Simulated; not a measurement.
**I(V) of Co(0001) / 4.5 Å vacuum / Co(0001)**

How does the current of Co(0001) / 4.5 Å vacuum / Co(0001) depend on the alignment of the two magnets?

Calculated with an electronic-structure code; plane-wave DFT, PBE, PAW files, collinear spin; density and current solved under bias between two reservoirs (Landauer), atoms on ideal sites; PAW set soft_1.

**1. The starting structure**

The cell holds 24 atoms: 24 Co. Cell: a = 2.505 Å, b = 2.505 Å, c = 63.482 Å, α = 90.0°, β = 90.0°, γ = 120.0°. It derives from Co. Regions: left lead, 12 atoms (12 Co); right lead, 12 atoms (12 Co). Vacuum lies along c.

**2. Parallel moments**

The density is solved on a 9×9 mesh with one point along the slab's normal, since vacuum closes the cell; the transmission takes a finer 24×24 mesh, because tunnelling weighs small parts of the zone. The current is taken at 300 K, and the energy step of 0.036 eV resolves that Fermi function; the density is filled with the wider smearing of 0.1 eV, which the coarser mesh needs. The outer part of each lead acts as a reservoir.

The input, input.yaml:

```yaml
crystal:
  lattice:
    - [2.5054, 0.0, 0.0]
    - [-1.2527, 2.1697400466, 0.0]
    - [0.0, 0.0, 63.4823]
  atoms:
    - { symbol: Co, position: [0.3333333333, 0.6666666667, 0.1102669563], spin: 2.0 }
    - { symbol: Co, position: [0.6666666667, 0.3333333333, 0.1424751466], spin: 2.0 }
    - { symbol: Co, position: [0.3333333333, 0.6666666667, 0.1746833369], spin: 2.0 }
    - { symbol: Co, position: [0.6666666667, 0.3333333333, 0.2068915272], spin: 2.0 }
    - { symbol: Co, position: [0.3333333333, 0.6666666667, 0.2390997176], spin: 2.0 }
    - { symbol: Co, position: [0.6666666667, 0.3333333333, 0.2713079079], spin: 2.0 }
    - { symbol: Co, position: [0.3333333333, 0.6666666667, 0.3035160982], spin: 2.0 }
    - { symbol: Co, position: [0.6666666667, 0.3333333333, 0.3357242885], spin: 2.0 }
    - { symbol: Co, position: [0.3333333333, 0.6666666667, 0.3679324788], spin: 2.0 }
    - { symbol: Co, position: [0.6666666667, 0.3333333333, 0.4001406691], spin: 2.0 }
    - { symbol: Co, position: [0.3333333333, 0.6666666667, 0.4323488594], spin: 2.0 }
    - { symbol: Co, position: [0.6666666667, 0.3333333333, 0.4645570498], spin: 2.0 }
    - { symbol: Co, position: [0.6666666667, 0.3333333333, 0.5354429502], spin: 2.0 }
    - { symbol: Co, position: [0.3333333333, 0.6666666667, 0.5676511406], spin: 2.0 }
    - { symbol: Co, position: [0.6666666667, 0.3333333333, 0.5998593309], spin: 2.0 }
    - { symbol: Co, position: [0.3333333333, 0.6666666667, 0.6320675212], spin: 2.0 }
    - { symbol: Co, position: [0.6666666667, 0.3333333333, 0.6642757115], spin: 2.0 }
    - { symbol: Co, position: [0.3333333333, 0.6666666667, 0.6964839018], spin: 2.0 }
    - { symbol: Co, position: [0.6666666667, 0.3333333333, 0.7286920921], spin: 2.0 }
    - { symbol: Co, position: [0.3333333333, 0.6666666667, 0.7609002824], spin: 2.0 }
    - { symbol: Co, position: [0.6666666667, 0.3333333333, 0.7931084728], spin: 2.0 }
    - { symbol: Co, position: [0.3333333333, 0.6666666667, 0.8253166631], spin: 2.0 }
    - { symbol: Co, position: [0.6666666667, 0.3333333333, 0.8575248534], spin: 2.0 }
    - { symbol: Co, position: [0.3333333333, 0.6666666667, 0.8897330437], spin: 2.0 }
magnetization:
  spin_polarized: true
kpoints:
  mp_grid: { grid: [9, 9, 1] }
hamiltonian:
  xc: pbe
  pseudopotentials: { kind: paw, paw: { folder: soft_1 } }
scf:
  occupations: { method: fermi_dirac, width: 0.1 }
  max_iter: 80
output:
  current_voltage:
    leads: [[5, 7], [17, 19]]
    bias: [0.2, 0.5, 1.0]
    kmesh: [24, 24]
    de: 0.036
    electrode_ends: [11, 12]
  write_potential: true
  write_density: true
  volumetric_format: npy
```

Started as:

```sh
dft run input.yaml --threads 4 --pin off --max-ram 15360MiB --backend cpu --events-out ev --progress --plain --runs-dir out
```

Numbers of over 12 decimals in the logs are rounded to 6 here.

Log:

```text
Engine: dft, aarch64-unknown-linux-gnu
Pseudopotentials: kind: paw
Pseudopotential: Co, paw, valence charge 17, recommended cutoff 420 eV (normal), soft_1/Co.paw
Functional definition: PBE
  parameter kappa = 0.804
  parameter beta = 0.066725
  exchange = pbe_x(kappa = kappa, mu = beta*pi^2/3)
  correlation = pbe_c(beta = beta)
Crystal: 24 atoms, lattice volume = 345.094 Å³
Basis set: ecut = 420 eV, 6723 PW (Γ)
Bands: 274, of which v1, the nominal top of the filled ones, is band 204 counted from 1 (203 counted from 0)
Symmetry: 12 space group operations
Space group: P-6m2 (ITA 187), of the structure as read, at distance tolerance 7.0e-5 Å
Magnetic group: BNS 187.209 (UNI 1439), of the structure as read, at distance tolerance 7.0e-5 Å
k-points: 12 of 81 (time reversal used)
Non-local potential: Co, projectors of the file, l = 0: 3, l = 1: 2, l = 2: 3, l = 3: 1
PAW form: soft (Blöchl's): semilocal exchange-correlation on the pseudo side does not see the compensation charge
PAW one-centre angular grid: Co, 590 points (default); XC on 64 Gauss nodes
Initial density: superposition of atomic densities (neutral atoms: chi_scale 0, normalization atom)
Starting moments: Σ|m| = 48 μB on 24 of 24 sites
Initial wavefunctions: pseudopotential atomic-orbital guess
Functional: x = pbe(κ = 0.804, μ = 0.219515), c = pbe(β = 0.066725)
SCF iter   1: F=—  HF=-123016.614972 eV  |F-HF|=—  |Δ(HF+E_count)|=         —  Δρ=5.32e-2 (↑3.12e-2 ↓5.32e-2)  dr2=4.55e1  dr2_m=1.32e0  M=42.812 μB ∫|m|=44.460 μB  β_m=0.30  ethr=3.10e-3  ⟨swp⟩=6.6  Hψ=25654  notcnv=0  defer=397
Mixer restart at iter 1: flushing history
preconditioner: auto → LDOS  [metal: Δε(μ)=0.006 eV  Ē_g=8.283 eV  σ=0.100 eV  W_gap=0.02  n_scr=56 (ndim 8)  ℏωp=29.4 eV  f_vac=0.202  D(μ)=26.13/eV (n_scr^D=356)]
spin=Collinear: LDOS preconditioning applied to the charge; magnetization (m = ρ↑ − ρ↓) channel mixes plain (no charge-response kernel on spin).
SCF iter   2: F=—  HF=-123009.941623 eV  |F-HF|=—  |Δ(HF+E_count)|=    6.67e0  Δρ=2.73e-2 (↑2.73e-2 ↓1.36e-2)  dr2=4.19e0  dr2_m=7.06e-1  M=42.727 μB ∫|m|=44.900 μB  β_m=0.30  ethr=3.10e-3  ⟨swp⟩=2.8  Hψ=10918  notcnv=0  defer=774
SCF iter   3: F=—  HF=-123015.981995 eV  |F-HF|=—  |Δ(HF+E_count)|=    6.04e0  Δρ=1.58e-2 (↑1.58e-2 ↓9.56e-3)  dr2=1.35e0  dr2_m=2.32e-1  M=41.788 μB ∫|m|=44.343 μB  β_m=0.51  ethr=1.03e-3  ⟨swp⟩=2.7  Hψ=9037  notcnv=0  defer=774
SCF iter   4: F=—  HF=-123023.572155 eV  |F-HF|=—  |Δ(HF+E_count)|=    7.59e0  Δρ=1.18e-2 (↑5.42e-3 ↓1.18e-2)  dr2=4.41e-1  dr2_m=1.13e-1  M=39.689 μB ∫|m|=43.242 μB  β_m=0.75  ethr=3.31e-4  ⟨swp⟩=2.7  Hψ=10678  notcnv=0  defer=774
SCF iter   5: F=—  HF=-123025.079896 eV  |F-HF|=—  |Δ(HF+E_count)|=    1.51e0  Δρ=6.14e-3 (↑5.24e-3 ↓6.14e-3)  dr2=4.77e-1  dr2_m=1.75e-2  M=38.670 μB ∫|m|=42.732 μB  β_m=0.78  ethr=1.08e-4  ⟨swp⟩=2.1  Hψ=11671  notcnv=0  defer=782
SCF iter   6: F=—  HF=-123025.067666 eV  |F-HF|=—  |Δ(HF+E_count)|=   1.22e-2  Δρ=7.03e-3 (↑6.13e-3 ↓7.03e-3)  dr2=3.80e-1  dr2_m=6.82e-3  M=38.249 μB ∫|m|=42.572 μB  β_m=0.63  ethr=1.08e-4  ⟨swp⟩=2.2  Hψ=12454  notcnv=0  defer=806
SCF iter   7: F=—  HF=-123025.076965 eV  |F-HF|=—  |Δ(HF+E_count)|=   9.30e-3  Δρ=2.27e-3 (↑2.19e-3 ↓2.27e-3)  dr2=4.54e-2  dr2_m=6.57e-4  M=38.361 μB ∫|m|=42.607 μB  β_m=0.56  ethr=9.33e-5  ⟨swp⟩=2.0  Hψ=9868  notcnv=0  defer=806
SCF iter   8: F=—  HF=-123025.079976 eV  |F-HF|=—  |Δ(HF+E_count)|=   3.01e-3  Δρ=7.20e-4 (↑7.20e-4 ↓4.34e-4)  dr2=3.68e-3  dr2_m=1.12e-4  M=38.427 μB ∫|m|=42.637 μB  β_m=0.62  ethr=1.11e-5  ⟨swp⟩=2.0  Hψ=9613  notcnv=0  defer=803
SCF iter   9: F=—  HF=-123025.080084 eV  |F-HF|=—  |Δ(HF+E_count)|=   1.08e-4  Δρ=2.91e-4 (↑2.91e-4 ↓1.80e-4)  dr2=4.38e-4  dr2_m=2.72e-5  M=38.443 μB ∫|m|=42.646 μB  β_m=0.58  ethr=9.02e-7  ⟨swp⟩=2.0  Hψ=9645  notcnv=0  defer=802
SCF iter  10: F=—  HF=-123025.079976 eV  |F-HF|=—  |Δ(HF+E_count)|=   1.08e-4  Δρ=6.85e-5 (↑5.19e-5 ↓6.85e-5)  dr2=6.38e-5  dr2_m=5.26e-6  M=38.445 μB ∫|m|=42.647 μB  β_m=0.61  ethr=1.07e-7  ⟨swp⟩=2.4  Hψ=11474  notcnv=0  defer=802
SCF iter  11: F=—  HF=-123025.079984 eV  |F-HF|=—  |Δ(HF+E_count)|=   8.19e-6  Δρ=3.16e-5 (↑3.16e-5 ↓3.14e-5)  dr2=1.22e-5  dr2_m=1.69e-7  M=38.442 μB ∫|m|=42.646 μB  β_m=0.54  ethr=1.56e-8  ⟨swp⟩=2.1  Hψ=9266  notcnv=0  defer=802
SCF iter  12: F=—  HF=-123025.079983 eV  |F-HF|=—  |Δ(HF+E_count)|=   4.63e-7  Δρ=1.37e-5 (↑1.37e-5 ↓1.25e-5)  dr2=2.72e-6  dr2_m=1.74e-7  M=38.441 μB ∫|m|=42.646 μB  β_m=0.54  ethr=2.99e-9  ⟨swp⟩=2.1  Hψ=9520  notcnv=0  defer=802
SCF iter  13: F=—  HF=-123025.079984 eV  |F-HF|=—  |Δ(HF+E_count)|=   2.94e-7  Δρ=8.56e-6 (↑5.58e-6 ↓8.56e-6)  dr2=3.28e-7  dr2_m=7.84e-8  M=38.441 μB ∫|m|=42.646 μB  β_m=0.54  ethr=6.66e-10  ⟨swp⟩=2.4  Hψ=10660  notcnv=0  defer=802
SCF iter  14: F=—  HF=-123025.079984 eV  |F-HF|=—  |Δ(HF+E_count)|=   8.12e-8  Δρ=4.07e-6 (↑4.07e-6 ↓3.91e-6)  dr2=1.73e-7  dr2_m=2.51e-8  M=38.441 μB ∫|m|=42.646 μB  β_m=0.55  ethr=8.04e-11  ⟨swp⟩=2.8  Hψ=11917  notcnv=0  defer=802
SCF iter  15: F=—  HF=-123025.079984 eV  |F-HF|=—  |Δ(HF+E_count)|=   1.79e-9  Δρ=2.53e-6 (↑1.95e-6 ↓2.53e-6)  dr2=5.04e-8  dr2_m=3.44e-9  M=38.441 μB ∫|m|=42.646 μB  β_m=0.53  ethr=4.24e-11  ⟨swp⟩=2.8  Hψ=11004  notcnv=0  defer=802
SCF iter  16: F=-123025.079984 eV  HF=-123025.079984 eV  |F-HF|=2.25e-8  |Δ(HF+E_count)|=   2.22e-8  Δρ=1.43e-6 (↑9.91e-7 ↓1.43e-6)  dr2=2.67e-8  dr2_m=6.88e-10  M=38.441 μB ∫|m|=42.646 μB  ethr=1.23e-11  ⟨swp⟩=12.6  Hψ=34476  notcnv=0
SCF 1 converged in 16 iterations: F = -123025.079984 eV  dr2 = 2.67e-8
  greatest PAW one-centre occupation: 1.001 electrons in one spin orbital (limit 2), on the Co atom at site 12 (counted from 0), in its partial waves of l = 1
bias +0 V, iteration  1: dr2 8.97e-2 eV, mean Fermi level 12.9976 eV
bias +0 V, iteration  2: dr2 4.03e-2 eV, mean Fermi level 12.9990 eV
bias +0 V, iteration  3: dr2 6.01e-3 eV, mean Fermi level 12.9958 eV
bias +0 V, iteration  4: dr2 1.46e-3 eV, mean Fermi level 13.0017 eV
bias +0 V, iteration  5: dr2 3.75e-4 eV, mean Fermi level 13.0002 eV
bias +0 V, iteration  6: dr2 5.36e-5 eV, mean Fermi level 12.9981 eV
bias +0 V, iteration  7: dr2 2.21e-5 eV, mean Fermi level 12.9984 eV
bias +0 V, iteration  8: dr2 2.93e-5 eV, mean Fermi level 12.9990 eV
bias +0 V, iteration  9: dr2 5.07e-6 eV, mean Fermi level 12.9992 eV
bias +0 V, iteration 10: dr2 1.11e-6 eV, mean Fermi level 12.9991 eV
bias +0 V, iteration 11: dr2 1.30e-6 eV, mean Fermi level 12.9991 eV
bias +0 V, iteration 12: dr2 6.85e-7 eV, mean Fermi level 12.9991 eV
bias +0 V, iteration 13: dr2 6.14e-8 eV, mean Fermi level 12.9990 eV
bias +0.2 V, iteration  1: dr2 1.48e2 eV, mean Fermi level 12.9980 eV
bias +0.2 V, iteration  2: dr2 5.91e1 eV, mean Fermi level 13.0004 eV
bias +0.2 V, iteration  3: dr2 2.91e-1 eV, mean Fermi level 12.9998 eV
bias +0.2 V, iteration  4: dr2 1.10e-1 eV, mean Fermi level 12.9987 eV
bias +0.2 V, iteration  5: dr2 2.96e-2 eV, mean Fermi level 13.0022 eV
bias +0.2 V, iteration  6: dr2 2.36e-2 eV, mean Fermi level 12.9993 eV
bias +0.2 V, iteration  7: dr2 1.57e-2 eV, mean Fermi level 13.0006 eV
bias +0.2 V, iteration  8: dr2 1.16e-2 eV, mean Fermi level 12.9991 eV
bias +0.2 V, iteration  9: dr2 6.39e-5 eV, mean Fermi level 12.9999 eV
bias +0.2 V, iteration 10: dr2 2.35e-4 eV, mean Fermi level 12.9995 eV
bias +0.2 V, iteration 11: dr2 6.71e-5 eV, mean Fermi level 12.9993 eV
bias +0.2 V, iteration 12: dr2 5.65e-5 eV, mean Fermi level 12.9994 eV
bias +0.2 V, iteration 13: dr2 2.53e-5 eV, mean Fermi level 12.9995 eV
bias +0.2 V, iteration 14: dr2 1.15e-6 eV, mean Fermi level 12.9994 eV
bias +0.2 V, iteration 15: dr2 7.90e-7 eV, mean Fermi level 12.9994 eV
bias +0.2 V, iteration 16: dr2 2.02e-6 eV, mean Fermi level 12.9995 eV
bias +0.2 V, iteration 17: dr2 8.97e-7 eV, mean Fermi level 12.9994 eV
bias +0.2 V, iteration 18: dr2 1.08e-6 eV, mean Fermi level 12.9995 eV
bias +0.2 V, iteration 19: dr2 1.00e-7 eV, mean Fermi level 12.9995 eV
bias +0.2 V, iteration 20: dr2 2.69e-8 eV, mean Fermi level 12.9994 eV
bias +0.5 V, iteration  1: dr2 4.34e1 eV, mean Fermi level 13.0000 eV
bias +0.5 V, iteration  2: dr2 8.81e0 eV, mean Fermi level 13.0031 eV
bias +0.5 V, iteration  3: dr2 1.86e-1 eV, mean Fermi level 13.0005 eV
bias +0.5 V, iteration  4: dr2 1.12e-1 eV, mean Fermi level 13.0042 eV
bias +0.5 V, iteration  5: dr2 1.89e-2 eV, mean Fermi level 13.0024 eV
bias +0.5 V, iteration  6: dr2 6.39e-3 eV, mean Fermi level 13.0007 eV
bias +0.5 V, iteration  7: dr2 1.72e-3 eV, mean Fermi level 13.0023 eV
[...]
bias +1 V, iteration  5: dr2 2.29e-3 eV, mean Fermi level 13.0026 eV
bias +1 V, iteration  6: dr2 3.97e-4 eV, mean Fermi level 13.0026 eV
bias +1 V, iteration  7: dr2 6.93e-4 eV, mean Fermi level 13.0025 eV
bias +1 V, iteration  8: dr2 1.22e-4 eV, mean Fermi level 13.0027 eV
bias +1 V, iteration  9: dr2 5.19e-5 eV, mean Fermi level 13.0025 eV
bias +1 V, iteration 10: dr2 2.97e-5 eV, mean Fermi level 13.0026 eV
bias +1 V, iteration 11: dr2 2.21e-6 eV, mean Fermi level 13.0026 eV
bias +1 V, iteration 12: dr2 7.85e-7 eV, mean Fermi level 13.0026 eV
bias +1 V, iteration 13: dr2 1.00e-6 eV, mean Fermi level 13.0026 eV
bias +1 V, iteration 14: dr2 1.45e-7 eV, mean Fermi level 13.0026 eV
bias +1 V, iteration 15: dr2 1.93e-7 eV, mean Fermi level 13.0026 eV
bias +1 V, iteration 16: dr2 4.97e-8 eV, mean Fermi level 13.0026 eV
transmission: 396 of 3904 steps passed
transmission: 788 of 3904 steps passed
[...]
transmission: 3904 of 3904 steps passed
WARN: The output density's exchange-correlation potential varies sharply where the density is thin. Do not read a vacuum level from v_tot or v_xc, or from such a field of the output density. On a cell that repeats whose density bears no net charge and no dipole along the vacuum's axis use v_es (v_loc + v_h of the components); under efield.dipole_correction with no amplitude use v_es + v_field, which holds any externa [...]
SCF converged after 16 iterations
Magnetization: 38.4410 μB (223.2205 up, 184.7795 down)
Absolute magnetization: 42.6940 μB (∫|ρ↑−ρ↓|, with the PAW one-centre terms)
Spin contamination: 0.7587 ħ² per cell (⟨S²⟩ above its minimum at these occupations)
Per-site moments (μB) at R_I (Å): [(1.770594, 1.033141), (1.688485, 1.033141), (1.650675, 1.033141), (1.656320, 1.033141), (1.655722, 1.033141), (1.653001, 1.033141), (1.653802, 1.033141), (1.656410, 1.033141), (1.655870, 1.033141), (1.648834, 1.033141), (1.687296, 1.033141), (1.771742, 1.033141), (1.771742, 1.033141), (1.687296, 1.033141), (1.648834, 1.033141), (1.655870, 1.033141), (1.656410, 1.033141), (1.653802, 1.033141), (1.653001, 1.033141), (1.655722, 1.033141), (1.656320, 1.033141), (1.650675, 1.033141), (1.688485, 1.033141), (1.770594, 1.033141)]
Free energy (F): -123025.079984 eV
Harris-Foulkes:  -123025.079984 eV  (|F-HF|=2.25e-8)
Internal energy: -123024.267050 eV  (E = F + TS)
E sigma→0 (E₀):  -123024.673517 eV
Entropy (-TS):   -0.812933 eV (-33.872 meV/atom)
Fermi energy:    12.995516 eV
--- Per-component energies (eV) ---
  E_band       = -8164.930367
  E_kinetic    = 6984.855239
  E_local      = -941303.632574  (includes V_loc(G=0)·N_el)
  E_nonlocal   = 10429.396013
  E_hartree    = 465932.156946
  E_xc         = -2202.054626
  E_vxc        = -2833.325265  (∫ρ·V_xc dr)
  E_paw        = -37720.270487  (= ΣΔE_a)
  E_vpaw       = -13306.710230  (= ΣTr[D̂ρ^β])
  E_aug_tail   = -0.000290  (compensation charges beyond the density's cutoff)
  E_ewald      = 374855.282730
  E_smearing   = -0.812933  (= −TS)
  E_closure    = 0.000000  (closes the sum)
  Σ components = -123025.079984   (vs F -123025.079984, Δ=0.00e0)
--- Band table (eV; the first three rows and the last of 24) ---
  k-point 0 ↑: bands = [... 200 lower, 11.4590, 11.4591, 11.4591, 11.4656, 11.6096, 11.6096, 11.6097, 11.6097, ... 66 higher]
  k-point 1 ↑: bands = [... 200 lower, 11.2617, 11.2618, 11.2979, 11.3553, 11.4092, 11.4155, 11.4156, 11.4734, ... 66 higher]
  k-point 2 ↑: bands = [... 200 lower, 11.3632, 11.3632, 11.4020, 11.4021, 11.4760, 11.4762, 11.4937, 11.5251, ... 66 higher]
  k-point 11 ↓: bands = [... 200 lower, 13.8869, 13.8876, 13.9342, 13.9344, 13.9348, 13.9355, 13.9417, 13.9421, ... 66 higher]
--- Current–voltage curve ---
  leads      : [5, 7] from 7.00 to 29.49 and [17, 19] from 33.99 to 56.48 Å, reservoirs outside 21.31 and 42.17
  electrodes : end at 29.49 and 33.99 Å
  density    : 290 bands, filled at a thermal energy of 1.000e-1 eV; current at 300 K
  bias (V)   current (A)   every other point   every other energy   edges, levels   drop (V)   electrons moved   misfit (meV)   iterations
        +0      0.0000e0            0.0000e0             0.0000e0        0.0000e0     +0.000            0.00e0           46.7   13
      +0.2     1.6575e-6           1.6592e-6            1.6588e-6       1.6235e-8     +0.178           1.90e-3           52.1   20
      +0.5     3.5579e-6           3.6527e-6            3.5652e-6       4.4871e-8     +0.465           4.92e-3           59.1   16
        +1     6.6202e-6           6.7762e-6            6.5977e-6       2.3444e-7     +0.934           9.94e-3           71.5   16
  At 0 V the conductance is 1.0665e-5 S, 1.9619e14 S/m².
```

It took 37 min on 4 threads of Arm Neoverse V1, shared host; peak memory 3.5 GiB; 2.3 h of CPU time.

Numbers from this step:

| Property | Result |
| --- | --- |
| free energy | -123025.0800 eV |
| energy at zero smearing | -123024.6735 eV |
| Fermi energy | 13.00 eV |
| magnetization | 38.44 μB |
| absolute magnetization | 42.69 μB |
| conductance at 0 V | 1.96e14 S/m² |
| conductance at 0 V per cell | 0.1376 G₀ |
| current at 0.2 V | 1.66e-6 A |
| voltage drop at 0.2 V | 0.1783 V |
| current at 0.5 V | 3.56e-6 A |
| voltage drop at 0.5 V | 0.4650 V |
| current at 1 V | 6.62e-6 A |
| voltage drop at 1 V | 0.9341 V |
| cell area | 5.436 Å² |
| I/V at the lowest positive bias, per cell | 0.1070 G₀ |

Cell area 5.436 Å². The current through one cell by bias:

```
bias (V)  I (μA)  current ampere up (μA)  current_ampere down (μA)
   0.000       0                       0                         0
   0.200    1.66                   0.778                     0.880
   0.500    3.56                    1.89                      1.66
   1.000    6.62                    3.50                      3.12
```

Curves for up to five of the biases; the window between the two Fermi levels is ±V/2. Transmission per spin, zone mean, spin up against energy, zero at the mean Fermi level; read off at these points:

```
energy (eV)     0 V   0.2 V   0.5 V     1 V
     -0.792       -       -       -  0.0704
     -0.720       -       -       -  0.0640
     -0.648       -       -       -  0.0477
     -0.540       -       -  0.0688  0.0677
     -0.468       -       -  0.0729  0.0725
     -0.396       -       -  0.0784  0.0738
     -0.324       -  0.0835  0.0833  0.0663
     -0.252  0.0890  0.0890  0.0877  0.0764
     -0.144  0.0950  0.0950  0.0933  0.0834
     -0.072  0.0998  0.0998  0.0901  0.0888
      0.000   0.103   0.102  0.0946  0.0909
      0.072   0.105  0.0999   0.101  0.0967
      0.144   0.105   0.105   0.106   0.102
      0.252   0.113   0.112   0.113   0.103
      0.324       -   0.117   0.117   0.106
      0.396       -       -   0.113   0.103
      0.468       -       -   0.118   0.109
      0.540       -       -   0.122   0.115
      0.648       -       -       -   0.123
      0.720       -       -       -   0.129
      0.792       -       -       -   0.131
```

Curves for up to five of the biases; the window between the two Fermi levels is ±V/2. Transmission per spin, zone mean, spin down against energy, zero at the mean Fermi level; read off at these points:

```
energy (eV)     0 V   0.2 V   0.5 V     1 V
     -0.792       -       -       -  0.0533
     -0.720       -       -       -  0.0838
     -0.648       -       -       -  0.0836
     -0.612       -       -       -  0.0993
     -0.540       -       -  0.0539  0.0931
     -0.468       -       -  0.0640  0.0843
     -0.396       -       -  0.0721   0.101
     -0.360       -  0.0403  0.0599  0.0858
     -0.288  0.1000  0.0680  0.0661  0.0970
     -0.216   0.163  0.0536  0.0565  0.0775
     -0.144   0.202   0.111  0.0518  0.0547
     -0.108   0.225   0.135  0.0391  0.0446
     -0.036   0.181   0.113  0.0964  0.0649
      0.000   0.179   0.100  0.0986  0.0541
      0.036   0.181  0.0984   0.108  0.0717
      0.108   0.168   0.113   0.111  0.0515
      0.144   0.126   0.117   0.106  0.0700
      0.180   0.151   0.106   0.118  0.0890
      0.216   0.133  0.0896   0.116  0.0918
      0.252   0.155   0.105   0.114  0.0870
      0.288   0.144  0.0939   0.101  0.0937
      0.360       -  0.0933  0.0796  0.0965
      0.396       -       -  0.0854   0.100
      0.468       -       -  0.0835   0.119
      0.540       -       -  0.0897  0.0985
      0.612       -       -       -  0.0904
      0.648       -       -       -  0.0835
      0.720       -       -       -   0.106
      0.792       -       -       -  0.0784
```

[end of part 1 of 2]

[Logs are printed without paths, hosts, clocks, repeated set-up lines and the standing remarks that a program may print on its own settings, such as how far it seeks lower states.]

[Hosts, paths, dates, database ids (printed as entryN), source tags and the programs' standing remarks are cut or masked in the printed files.]
